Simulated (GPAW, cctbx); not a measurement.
# Reading charge transfer from structure factors

Cs2LiCuF6, Fm-3m (no. 225), a = 8.5831 Å, b = 8.5831 Å, c = 8.5831 Å, α = 90.00°, β = 90.00°, γ = 90.00°.

| atom | mult. | x | y | z |
| --- | --- | --- | --- | --- |
| Cs1 | 8 | 1/4 | 3/4 | 3/4 |
| Cu1 | 4 | 0 | 0 | 0 |
| F1 | 24 | 0 | 0 | 0.7688 |
| Li1 | 4 | 1/2 | 0 | 0 |

The cell comes from substitution in a known structure type and wasn't matched to any measured phase.

Absolute values of the static structure factors of the conventional cell from DFT (PBE, GPAW) against free spherical atoms, in electrons:

```csv
hkl,d (Å),free atoms,crystal
111,4.955,122.68,121.96
020,4.292,216.13,216.34
022,3.035,421.71,418.44
131,2.588,81.52,80.17
222,2.478,404.85,410.65
040,2.146,570.46,573.05
133,1.969,52.56,51.26
042,1.919,188.54,188.16
242,1.752,352.56,351.83
333,1.652,30.95,30.14
```

**Question.** Which way does charge move, and which reflections show it best?

Project each element's phase sum on the total phase. |F| rises if density moves to atoms that scatter in phase and falls if it moves to atoms that scatter against it; the rule is for low angles, since changes of shape take over beyond. Where all elements are in phase the terms compete, and the compactness of the donor's and the acceptor's density matters too.

| hkl | Cs in phase | Cu in phase | F in phase | Li in phase | change (e) | (%) |
| --- | --- | --- | --- | --- | --- | --- |
| 111 | 0.0 | +4.0 | +2.8 | -4.0 | -0.72 | -0.6 |
| 020 | +8.0 | -4.0 | -8.2 | -4.0 | +0.21 | +0.1 |
| 022 | +8.0 | +4.0 | -7.6 | +4.0 | -3.27 | -0.8 |
| 131 | 0.0 | +4.0 | -0.9 | -4.0 | -1.36 | -1.7 |
| 222 | +8.0 | -4.0 | +23.3 | -4.0 | +5.81 | +1.4 |
| 040 | +8.0 | +4.0 | +23.1 | +4.0 | +2.59 | +0.5 |
| 133 | 0.0 | +4.0 | -4.6 | -4.0 | -1.30 | -2.5 |
| 042 | +8.0 | -4.0 | -7.3 | -4.0 | -0.37 | -0.2 |

Low-angle reflections that set elements apart and change by more than 0.05 e: 111, 020, 022, 131, 222, 133 and 042. The signs fit a gain of density on F and a loss on Cs, Cu and Li, apart from 042. The best witness is 133, -2.5 %, where F enters with -4.6. The real-space density agrees: Voronoi charges Cs +0.15, Cu +0.64, F -0.19, Li +0.22 e. The shortest bond, Cu–F, has Δρ = +0.01 e/Å³ at its midpoint, low for a shared bond; with the charge transfer this is a polar contact. Limits: no Hubbard U on Cu.

Run times and hardware (Cs2LiCuF6), on shared hosts:

| program | run | level | atoms | k-mesh | cutoff | hardware | wall time |
| --- | --- | --- | --- | --- | --- | --- | --- |
| GPAW | relaxation | PBE | 10 | 3×3×3 | 900 eV | 4 MPI ranks of Arm Neoverse V1 | 4.1 min |
| GPAW | SCF and density | PBE | 10 | 4×4×4 | 550 eV | 4 MPI ranks of Arm Neoverse V1 | 24 s |
| cctbx | structure factors | – | – | – | – | 1 thread of Arm Neoverse V1 | 0.38 s |

Each time is that of one step. Some steps read the files of earlier runs, which need not all be listed here.

[Outputs are excerpts: Python notices, other lines and further rows are left out; steps that failed or that the build refused (PBEsol, TPSS) are not shown.]

[Logs are printed without paths, hosts, clocks, repeated set-up lines and the standing remarks that a program may print on its own settings, such as how far it seeks lower states.]
